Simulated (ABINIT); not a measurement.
Records of electronic-structure calculations.

### MgSnS3 (Pm-3m): zone-centre phonons

It takes space group Pm-3m (No. 221, cubic). Conventional cell: a = 4.891 Å, b = 4.891 Å, c = 4.891 Å, α = 90.00°, β = 90.00°, γ = 90.00°. Nearest to Mg lie 12 S at 3.46 Å. Sn has 6 S at 2.45 Å nearest. S has 2 Sn at 2.45 Å nearest. Farther neighbours and most contacts between anions are not listed.

```xyz
5
Lattice="4.8907 0.0000 0.0000 0.0000 4.8907 0.0000 0.0000 0.0000 4.8907" Properties=species:S:1:pos:R:3 pbc="T T T"
Mg    0.0000    0.0000    0.0000
Sn    2.4453    2.4453    2.4453
S     2.4453    2.4453    0.0000
S     2.4453    0.0000    2.4453
S     0.0000    2.4453    2.4453
```

* method: DFT LDA, scalar-relativistic, plane waves, HGH norm-conserving pseudopotentials
* program: ABINIT 10.8.3
* settings of one run: cutoff 38 Ha, 6×6×6 k-mesh, ecutsm 3 Ha, nonlocal form spherical harmonics, fermi-dirac occupations, smearing width 0.01 Ha, q point (0, 0, 0), tolvrs 1.00e-10
* notes: The structure was built from a prototype and need not be the compound’s stable phase. The program’s warnings: Pseudopotential file pspxc: 1, not equal TO input ixc: 7 
. The HGH files keep few electrons and have no core correction, which is cheap but rough for Mg and Sn. In a metal the frequencies hang on the k mesh and the smearing, most of all near Kohn anomalies.
* space group after relaxation: Pm-3m
* volume per atom: 23.4 Å³
* highest optical zone-centre mode (no LO-TO term): 365.5 cm⁻¹
* lowest optical zone-centre mode: -194.2 cm⁻¹
* imaginary optical modes at the zone centre (no q mesh in this session): yes

At the LDA level the optical modes of MgSnS3 (Pm-3m) at the zone centre run from 194i to 366 cm⁻¹, so the structure is a saddle point, with 9 modes beyond 10i cm⁻¹ there. These are harmonic frequencies: anharmonic shifts and widths and the lattice's thermal expansion are left out.

Wall times in the study that this comes from, which may hold more runs than are used here (ABINIT, LDA, MgSnS3, 5 atoms), on shared hosts:

| run | k-mesh | cutoff | hardware | runs | wall time |
| --- | --- | --- | --- | --- | --- |
| single point | 4×4×4 | 38 Ha | 4 MPI ranks of Arm Neoverse V1 | 1 | 16 s |
| relax cell and atoms | 4×4×4 | 30.4 Ha | 4 MPI ranks of Arm Neoverse V1 | 1 | 64 s |
| relax cell and atoms | 6×6×6 | 38 Ha | 4 MPI ranks of Arm Neoverse V1 | 1 | 2.3 min |
| single point | 6×6×6 | 38 Ha | 4 MPI ranks of Arm Neoverse V1 | 1 | 36 s |
| zone-centre linear response | 6×6×6 | 38 Ha | 4 MPI ranks of Arm Neoverse V1 | 1 | 5.6 min |
| zone-centre analysis | 6×6×6 | 38 Ha | 1 thread of Arm Neoverse V1 | 2 | 0.51 to 0.52 s each |

Each time is that of one step. Some steps read the files of earlier runs, which need not all be listed here.

[Host names and launcher messages were left out of these logs when they were recorded.]

[Logs are printed without paths, hosts, clocks, repeated set-up lines and the standing remarks that a program may print on its own settings, such as how far it seeks lower states.]

[Hosts, paths, dates, database ids (printed as entryN), source tags and the programs' standing remarks are cut or masked in the printed files.]
